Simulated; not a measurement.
# Scatterers in a linear Au-Cl chain, part 2 of 6

Wanted: T(E), conductance and thermopower of the chain with each of a few defects.

DFT PBE, plane waves, PAW; relaxation of a chain's period (the session's first sound run).

So far. Step 2 (The relaxed wire): The cell's length comes to 4.598 Å with no moment.

### 3. The perfect wire

This step: DFT PBE, plane waves, PAW; channels and complex bands of a perfect chain.

At the relaxed period the Bloch states of the perfect chain are found at each energy: those that move forward count the open channels, and those that decay describe how a disturbance dies away inside the wire itself. An energy step of 0.035 eV is under the 0.039 eV that the program asks for its thermal average at 300 K.

The input, input.yaml:

```yaml
crystal:
  lattice:
    - [7.5, 0.0, 0.0]
    - [0.0, 7.5, 0.0]
    - [0.0, 0.0, 4.5981056454]
  atoms:
    - { symbol: Au, position: [0.5, 0.5, 0.0] }
    - { symbol: Cl, position: [0.5, 0.5, 0.5] }
kpoints:
  mp_grid: { grid: [1, 1, 18] }
scf:
  occupations: { method: fermi_dirac, width: 0.05 }
hamiltonian:
  xc: pbe
output:
  transmission:
    e_range: [-2, 2]
    de: 0.035
    kmesh: [1, 1]
    reduced_basis: true
    leads: [[0, 0]]
```

Command:

```
dft run input.yaml --threads 4 --pin off --max-ram 8192MiB --backend cpu --events-out ev --progress --plain --runs-dir out
```

Numbers of over 12 decimals in the logs are rounded to 6 here.

What it wrote:

```text
[...]
Crystal: 2 atoms, lattice volume = 258.643 Å³
Basis set: ecut = 420 eV, 5111 PW (Γ)
Bands: 17, of which v1, the nominal top of the filled ones, is band 13 counted from 1 (12 counted from 0)
Symmetry: 16 space group operations
[...]
k-points: 10 of 18
[...]
SCF iter   1: F=—  HF=-14228.539123 eV  |F-HF|=—  |Δ(HF+E_count)|=         —  Δρ=1.81e-3  dr2=1.11e-2  ethr=1.77e-3  ⟨swp⟩=6.2  Hψ=937  notcnv=0
[...]
SCF iter   6: F=-14228.538562 eV  HF=-14228.538562 eV  |F-HF|=1.25e-8  |Δ(HF+E_count)|=   3.72e-8  Δρ=1.68e-6  dr2=6.72e-9  ethr=3.85e-10  ⟨swp⟩=5.7  Hψ=602  notcnv=0
SCF 1 converged in 6 iterations: F = -14228.538562 eV  dr2 = 6.72e-9
[...]
transmission: 6 of 36 steps passed
transmission: 12 of 36 steps passed
[...]
transmission: 36 of 36 steps passed
Second SCF, for the conductance: iteration 1, dr2 5.031e-9 eV
Second SCF, for the conductance: iteration 2, dr2 4.190e-10 eV
transmission: 6 of 36 steps passed
transmission: 12 of 36 steps passed
[...]
transmission: 36 of 36 steps passed
SCF converged after 6 iterations
Free energy (F): -14228.538562 eV
[...]
Internal energy: -14228.538561 eV  (E = F + TS)
E sigma→0 (E₀):  -14228.538562 eV
Entropy (-TS):   -0.000001 eV (-0.001 meV/atom)
Fermi energy:    -3.193357 eV
[...]
--- Band table (eV; the first three rows and the last of 10) ---
  k-point 0: bands = [... 9 lower, -6.1052, -5.7675, -5.4432, -5.4411, -2.5944, 1.8995, 2.5295, 2.5295]
  k-point 1: bands = [... 9 lower, -5.8067, -5.6415, -5.4427, -5.4406, -2.4629, 1.9200, 2.5189, 2.5189]
  k-point 2: bands = [... 9 lower, -5.4895, -5.4413, -5.4393, -5.4034, -2.0781, 1.9820, 2.4840, 2.4840]
  k-point 9: bands = [... 9 lower, -5.4252, -4.8231, -3.8488, -3.8488, 1.7171, 1.7171, 2.4965, 2.7080]
--- Transmission ---
  basis      : 497 plane waves across, 6 finite elements along
  points     : 1, standing for a mesh of 1 x 1
  filling    : by a second SCF (2 iterations) under fermi_dirac of width 0.025852 eV on a mesh of 1 x 1 x 36, whose Fermi level is -3.206486 eV
  energies   : 115 from -2.000000 to 1.990000 eV about the Fermi level, 0.035000 eV apart; the leads are filled to 0.000000 eV, and channels, transmission and decay are at -0.005000 eV
  crystal 0  : Au1Cl1, at the sites [0, 0], period 4.5981 Å: whole cells are its period
    offset         : up to 0.0000 Å between an atom of the period and one for which it stands
    filled         : 0.2 meV over the level at which it is neutral
    channels       : 0.000000e0 a spin
    conductance    : 1.1715e4 S/m² at 300 K; may be off by some 0.4 % by where its bands' edges are placed, 0.2 % from the distance to neutral
    slowest decay  : 0.1644 /Å at (0.0000, 0.0000)
```

Run time: 26 s. Hardware: 4 threads of Arm Neoverse V1, shared host; peak memory 0.52 GiB; 91 s of CPU time.

In the SCF lines HF is the Harris–Foulkes energy and dr2 the Hartree energy of the density residual, in eV; the loop may stop once dr2 is under the threshold and the program's other checks hold. Hψ counts applications of the Hamiltonian.

This step gave:

```yaml
channels_at_the_energy_nearest_the_fermi_level_one_spin: 0
conductance_of_the_lead_as_this_run_defines_it: 8.50e-11 G₀
slowest_decay_in_the_lead_at_the_energy_nearest_the_fermi_level: 0.1644 Å⁻¹
band_gap: 1.254 eV
```

The open channels of the lead, one spin by energy, zero at the Fermi level:

```
energy (eV)  open channels of the lead, one spin
     -2.000                                    3
     -1.790                                    3
     -1.615                                    2
     -1.405                                    2
     -1.195                                    2
     -0.985                                    2
     -0.810                                    2
     -0.600                                    0
     -0.390                                    0
     -0.215                                    0
     -0.005                                    0
      0.205                                    0
      0.415                                    0
      0.590                                    0
      0.800                                    1
      1.010                                    1
      1.185                                    1
      1.395                                    1
      1.605                                    1
      1.815                                    1
```

The slowest values at each energy, most degenerate partners merged, listed up to 1.5 1/Å. Table of Im kz of the slowest decaying states by energy, zero at the Fermi level:

```
energy (eV)  decay 1 (Å⁻¹)  decay 2 (Å⁻¹)  decay 3 (Å⁻¹)  decay 4 (Å⁻¹)
     -2.000          0.787          0.864          0.868           1.47
     -1.790          0.687          0.997           1.00           1.45
     -1.615         0.0365          0.580           1.06           1.06
     -1.405          0.434          0.444           1.12           1.12
     -1.195          0.355          0.597           1.16           1.16
     -0.985          0.302          0.691           1.19           1.19
     -0.810          0.271          0.744           1.21           1.21
     -0.600         0.0689          0.240          0.789           1.23
     -0.390          0.164          0.214          0.822           1.24
     -0.215          0.192          0.208          0.843           1.25
     -0.005          0.164          0.248          0.864           1.26
      0.205          0.133          0.278          0.879           1.23
      0.415         0.0925          0.302          0.892           1.21
      0.590         0.0308          0.319          0.900           1.19
      0.800          0.336          0.908           1.16           1.25
      1.010          0.349          0.914           1.13           1.23
      1.185          0.358          0.918           1.11           1.21
      1.395          0.367          0.921           1.08           1.19
      1.605          0.373          0.923           1.05           1.17
      1.815          0.377          0.924           1.02           1.15
```

By hand: a barrier of this wire, of length L, would pass T ∝ exp(−2κL) at this energy; with κ = 0.164 Å⁻¹ one decade takes ln 10 / (2κ) = 7.00 Å.

At the computed energy nearest the Fermi level there are 0 channels a spin, and the thermal average gives 8.5e-11 G₀; the gap is 1.25 eV.

### 4. Relaxation of the scattering region, 14 atoms, spin collinear, defect one Au replaced by Ta

This step: DFT PBE, plane waves, PAW; relaxation of a junction in a chain, ends held.

System of this step: linear Au-Cl chain, one Au replaced by Ta. The cell holds 14 atoms: 6 Au, 7 Cl and 1 Ta. Cell: a = 7.500 Å, b = 7.500 Å, c = 32.799 Å, α = 90.0°, β = 90.0°, γ = 90.0°. Regions: held atoms, 12 atoms (6 Au and 6 Cl); free atoms, 2 atoms (1 Ta and 1 Cl). Vacuum lies along a and b. The structure's axis is c.

2 atoms at the defect are free to relax, while 12 stay where the perfect chain has them, so that the ends still repeat as a lead.

The input, input.yaml:

```yaml
crystal:
  lattice:
    - [7.5, 0.0, 0.0]
    - [0.0, 7.5, 0.0]
    - [0.0, 0.0, 32.7987395177]
  atoms:
    - { symbol: Au, position: [0.5, 0.5, 0.0] }
    - { symbol: Cl, position: [0.5, 0.5, 0.070095768] }
    - { symbol: Au, position: [0.5, 0.5, 0.140191535] }
    - { symbol: Cl, position: [0.5, 0.5, 0.210287303] }
    - { symbol: Au, position: [0.5, 0.5, 0.28038307] }
    - { symbol: Cl, position: [0.5, 0.5, 0.350478838] }
    - { symbol: Ta, position: [0.5, 0.5, 0.429904232], spin: 2.0 }
    - { symbol: Cl, position: [0.5, 0.5, 0.509329627] }
    - { symbol: Au, position: [0.5, 0.5, 0.579425394] }
    - { symbol: Cl, position: [0.5, 0.5, 0.649521162] }
    - { symbol: Au, position: [0.5, 0.5, 0.71961693] }
    - { symbol: Cl, position: [0.5, 0.5, 0.789712697] }
    - { symbol: Au, position: [0.5, 0.5, 0.859808465] }
    - { symbol: Cl, position: [0.5, 0.5, 0.929904232] }
magnetization:
  spin_polarized: true
kpoints:
  mp_grid: { grid: [1, 1, 2] }
scf:
  occupations: { method: fermi_dirac, width: 0.05 }
hamiltonian:
  xc: pbe
relax:
  constraints: [{ sites: [0, 1, 2, 3, 4, 5, 8, 9, 10, 11, 12, 13] }]
  f_tol: 0.03
  max_steps: 40
```

What it wrote:

```text
Warning: crystal.symmetry: narrowed to the stabiliser of the relax constraints — unitary ops 16 → 8; lowered at sites 5, 7 (the operations that carried what is held of a site onto what its image site leaves free; the constrained walk keeps no symmetry that its constraints do not admit)
[...]
Crystal: 14 atoms, lattice volume = 1844.929 Å³
Basis set: ecut = 420 eV, 36125 PW (Γ), exchange–correlation on 108×108×450 points (8 copies of the dense FFT grid, shifted against one another)
Bands: 107, of which v1, the nominal top of the filled ones, is band 88 counted from 1 (87 counted from 0)
Symmetry: 8 space group operations
k-points: 2
[...]
Starting moments: Σ|m| = 2 μB on 1 of 14 sites
[...]
SCF iter   1: F=—  HF=-96381.183800 eV  |F-HF|=—  |Δ(HF+E_count)|=         —  Δρ=1.00e-2 (↑1.00e-2 ↓9.57e-3)  dr2=1.14e1  dr2_m=5.86e-2  M=2.128 μB ∫|m|=2.247 μB  β_m=0.30  ethr=3.10e-3  ⟨swp⟩=9.2  Hψ=1732  notcnv=0  defer=5
[...]
spin=Collinear: LDOS preconditioning applied to the charge; magnetization (m = ρ↑ − ρ↓) channel mixes plain (no charge-response kernel on spin).
SCF iter   2: F=—  HF=-96379.601720 eV  |F-HF|=—  |Δ(HF+E_count)|=    1.58e0  Δρ=6.38e-3 (↑6.38e-3 ↓6.11e-3)  dr2=4.60e0  dr2_m=4.21e-2  M=2.198 μB ∫|m|=2.299 μB  β_m=0.51  ethr=3.10e-3  ⟨swp⟩=2.8  Hψ=792  notcnv=0  defer=29
[...]
SCF iter  15: F=-96378.902970 eV  HF=-96378.902971 eV  |F-HF|=1.16e-6  |Δ(HF+E_count)|=   7.01e-7  Δρ=3.91e-6 (↑3.91e-6 ↓3.10e-6)  dr2=1.47e-6  dr2_m=1.97e-8  M=3.850 μB ∫|m|=3.930 μB  ethr=1.28e-8  ⟨swp⟩=2.0  Hψ=1116  notcnv=0
SCF 1 converged in 15 iterations: F = -96378.902970 eV  dr2 = 1.47e-6
[...]
relax step   1: F+E_penalty+E_count = -96378.90297006 eV  Δ(F+E_penalty+E_count) = +0.000e0 eV  max|allowed force component| = 1.448e0 eV/Å  Δτ_max = 0.0000 Å  (15 SCF iters, dr2 threshold 2.25e-5 eV, accepted)
[...]
SCF iter   8: F=-96379.009610 eV  HF=-96379.009641 eV  |F-HF|=3.05e-5  |Δ(HF+E_count)|=   1.15e-5  Δρ=1.81e-5 (↑1.81e-5 ↓1.20e-5)  dr2=3.71e-5  dr2_m=1.07e-6  M=3.815 μB ∫|m|=3.901 μB  ethr=5.11e-8  ⟨swp⟩=2.0  Hψ=1302  notcnv=0
SCF 2 converged in 8 iterations: F = -96379.009610 eV  dr2 = 3.71e-5
relax step   2: F+E_penalty+E_count = -96379.00961016 eV  Δ(F+E_penalty+E_count) = -1.066e-1 eV  max|allowed force component| = 8.927e-1 eV/Å  Δτ_max = 0.0954 Å  (8 SCF iters, dr2 threshold 1.00e-4 eV, accepted)
SCF iter   1: F=—  HF=-96379.138203 eV  |F-HF|=—  |Δ(HF+E_count)|=         —  Δρ=1.94e-3 (↑1.94e-3 ↓1.22e-3)  dr2=2.95e-1  dr2_m=1.68e-2  M=3.661 μB ∫|m|=3.807 μB  β_m=0.30  ethr=6.93e-4  ⟨swp⟩=5.2  Hψ=1061  notcnv=0  defer=42
[...]
SCF iter   8: F=-96379.106908 eV  HF=-96379.106929 eV  |F-HF|=2.11e-5  |Δ(HF+E_count)|=   5.27e-6  Δρ=1.59e-5 (↑1.59e-5 ↓1.46e-5)  dr2=2.75e-5  dr2_m=4.30e-7  M=3.771 μB ∫|m|=3.875 μB  ethr=2.83e-8  ⟨swp⟩=2.0  Hψ=1493  notcnv=0
SCF 3 converged in 8 iterations: F = -96379.106908 eV  dr2 = 2.75e-5
relax step   3: F+E_penalty+E_count = -96379.10690817 eV  Δ(F+E_penalty+E_count) = -9.730e-2 eV  max|allowed force component| = 4.621e-1 eV/Å  Δτ_max = 0.1554 Å  (8 SCF iters, dr2 threshold 4.98e-5 eV, accepted)
[...]
relax step   4: F+E_penalty+E_count = -96379.15229454 eV  Δ(F+E_penalty+E_count) = -4.539e-2 eV  max|allowed force component| = 3.628e-1 eV/Å  Δτ_max = 0.1948 Å  (9 SCF iters, dr2 threshold 5.72e-5 eV, accepted)
[...]
relax step   5: F+E_penalty+E_count = -96379.14525256 eV  Δ(F+E_penalty+E_count) = +7.042e-3 eV  max|allowed force component| = 5.430e-1 eV/Å  Δτ_max = 0.0867 Å  (7 SCF iters, dr2 threshold 3.53e-5 eV, rejected (line search))
SCF iter   1: F=—  HF=-96379.156587 eV  |F-HF|=—  |Δ(HF+E_count)|=         —  Δρ=1.05e-3 (↑1.05e-3 ↓7.55e-4)  dr2=5.35e-2  dr2_m=6.78e-3  M=3.768 μB ∫|m|=3.901 μB  β_m=0.65  ethr=3.09e-4  ⟨swp⟩=3.5  Hψ=829  notcnv=0  defer=42
[...]
SCF iter  12: F=-96379.157039 eV  HF=-96379.157039 eV  |F-HF|=3.76e-8  |Δ(HF+E_count)|=   6.21e-9  Δρ=5.42e-7 (↑5.42e-7 ↓3.78e-7)  dr2=4.43e-8  dr2_m=1.15e-9  M=3.771 μB ∫|m|=3.911 μB  ethr=3.22e-11  ⟨swp⟩=2.0  Hψ=1362  notcnv=0
SCF 6 converged in 12 iterations: F = -96379.157039 eV  dr2 = 4.43e-8
relax step   6: F+E_penalty+E_count = -96379.15703894 eV  Δ(F+E_penalty+E_count) = -4.744e-3 eV  max|allowed force component| = 5.631e-3 eV/Å  Δτ_max = 0.0303 Å  (12 SCF iters, accepted)
SCF converged after 12 iterations
Magnetization: 3.7711 μB (89.8855 up, 86.1145 down)
Absolute magnetization: 3.9149 μB (∫|ρ↑−ρ↓|, with the PAW one-centre terms)
[...]
Per-site moments (μB) at R_I (Å): [(0.00220047, 0.948359), (0.0026897, 0.948359), (0.00571861, 0.948359), (0.00446395, 0.948359), (0.00876417, 0.948359), (-0.013302, 0.948359), (1.413870, 0.963912), (-0.020588, 0.963912), (0.041936, 0.948359), (0.016290, 0.948359), (0.010495, 0.948359), (0.00439025, 0.948359), (0.00289463, 0.948359), (0.00155462, 0.948359)]
Free energy (F): -96379.157039 eV
[...]
Internal energy: -96379.069334 eV  (E = F + TS)
E sigma→0 (E₀):  -96379.113186 eV
Entropy (-TS):   -0.087705 eV (-6.265 meV/atom)
Fermi energy:    -2.525039 eV
[...]
--- Forces (eV/Å), atoms counted from 1 ---
  atom   1  Au     0.00000000     0.00000000    -0.07511951
  atom   2  Cl     0.00000000     0.00000000     0.03573784
  atom   3  Au     0.00000000     0.00000000    -0.15328785
  atom   4  Cl     0.00000000     0.00000000     0.16013382
  atom   5  Au     0.00000000     0.00000000    -0.20816007
  atom   6  Cl     0.00000000     0.00000000     0.79450161
  atom   7  Ta     0.00000000     0.00000000    -0.00563099
  atom   8  Cl    -0.00000000     0.00000000    -0.00181362
  atom   9  Au     0.00000000     0.00000000    -0.81270214
  atom  10  Cl     0.00000000     0.00000000     0.11478658
  atom  11  Au     0.00000000     0.00000000    -0.02046055
  atom  12  Cl     0.00000000     0.00000000     0.15932540
  atom  13  Au     0.00000000     0.00000000    -0.05119307
  atom  14  Cl    -0.00000000     0.00000000     0.06393825
  max |Σ_I F_I| component: 5.57e-5 eV/Å
--- Relaxed structure (6 steps of the walk, 5 accepted, 0 SCFs on fresh bases) ---
  F+E_penalty+E_count = -96379.15703894 eV   max|allowed force component| = 5.631e-3 eV/Å
  atoms:
    - { symbol: Au, position: [0.5, 0.5, -1.4285712295653803e-10] }
    - { symbol: Cl, position: [0.5, 0.5, 0.070096] }
    - { symbol: Au, position: [0.5, 0.5, 0.140192] }
    - { symbol: Cl, position: [0.5, 0.5, 0.210287] }
    - { symbol: Au, position: [0.5, 0.5, 0.280383] }
    - { symbol: Cl, position: [0.5, 0.5, 0.350479] }
    - { symbol: Ta, position: [0.5, 0.5, 0.424133] }
    - { symbol: Cl, position: [0.5, 0.5, 0.495378] }
    - { symbol: Au, position: [0.5, 0.5, 0.579425] }
    - { symbol: Cl, position: [0.5, 0.5, 0.649521] }
    - { symbol: Au, position: [0.5, 0.5, 0.719617] }
    - { symbol: Cl, position: [0.5, 0.5, 0.789713] }
    - { symbol: Au, position: [0.5, 0.5, 0.859808] }
    - { symbol: Cl, position: [0.5, 0.5, 0.929904] }
```

The job ended after 96 s (4 threads; peak memory 3.4 GiB).

Relaxation path:

```
step  energy less that of the first step (eV)  largest force component (eV/Å)
   1                                   0.0000                          1.4478
   2                                  -0.1066                          0.8927
   3                                  -0.2039                          0.4621
   4                                  -0.2493                          0.3628
   5                                  -0.2423                          0.5430
   6                                  -0.2541                          0.0056
```

Relaxation step 5 was tried and not accepted.

The atoms that moved most (Å):

```
atom     dx     dy      dz  length
 Cl8  0.000  0.000  -0.458   0.458
 Ta7  0.000  0.000  -0.189   0.189
```

The relaxed structure:

```cif
data_structure
_symmetry_space_group_name_H-M 'P 1'
_symmetry_Int_Tables_number 1
_cell_length_a 7.5000
_cell_length_b 7.5000
_cell_length_c 32.7987
_cell_angle_alpha 90.000
_cell_angle_beta 90.000
_cell_angle_gamma 90.000
_cell_volume 1844.93
loop_
_atom_site_label
_atom_site_type_symbol
_atom_site_fract_x
_atom_site_fract_y
_atom_site_fract_z
_atom_site_occupancy
Au1 Au 0.50000 0.50000 0.00000 1
Cl2 Cl 0.50000 0.50000 0.07010 1
Au3 Au 0.50000 0.50000 0.14019 1
Cl4 Cl 0.50000 0.50000 0.21029 1
Au5 Au 0.50000 0.50000 0.28038 1
Cl6 Cl 0.50000 0.50000 0.35048 1
Ta7 Ta 0.50000 0.50000 0.42413 1
Cl8 Cl 0.50000 0.50000 0.49538 1
Au9 Au 0.50000 0.50000 0.57943 1
Cl10 Cl 0.50000 0.50000 0.64952 1
Au11 Au 0.50000 0.50000 0.71962 1
Cl12 Cl 0.50000 0.50000 0.78971 1
Au13 Au 0.50000 0.50000 0.85981 1
Cl14 Cl 0.50000 0.50000 0.92990 1
```

Numbers from this step:

| Property | Result |
| --- | --- |
| energy at zero smearing | -96379.1132 eV |
| total moment | 3.771 μB |
| absolute moment | 3.915 μB |

Site moment by atom:

```
atom  site moment (μB)
 Au1              0.00
 Cl2              0.00
 Au3              0.01
 Cl4              0.00
 Au5              0.01
 Cl6             -0.01
 Ta7              1.41
 Cl8             -0.02
 Au9              0.04
Cl10              0.02
Au11              0.01
Cl12              0.00
Au13              0.00
Cl14              0.00
```

The largest force component on a free atom ends at 0.006 eV/Å, under the limit of 0.03. Ta ends nearest to Cl at 2.34 Å and Cl at 2.42 Å; its sphere holds +1.41 μB. 1 atom of the wire itself, hydrogen apart, moved by over 0.45 Å, up to 0.46 Å.

(Part 2 of 6 ends here.)

[Logs are printed without paths, hosts, clocks, repeated set-up lines and the standing remarks that a program may print on its own settings, such as how far it seeks lower states.]

[Hosts, paths, dates, database ids (printed as entryN), source tags and the programs' standing remarks are cut or masked in the printed files.]
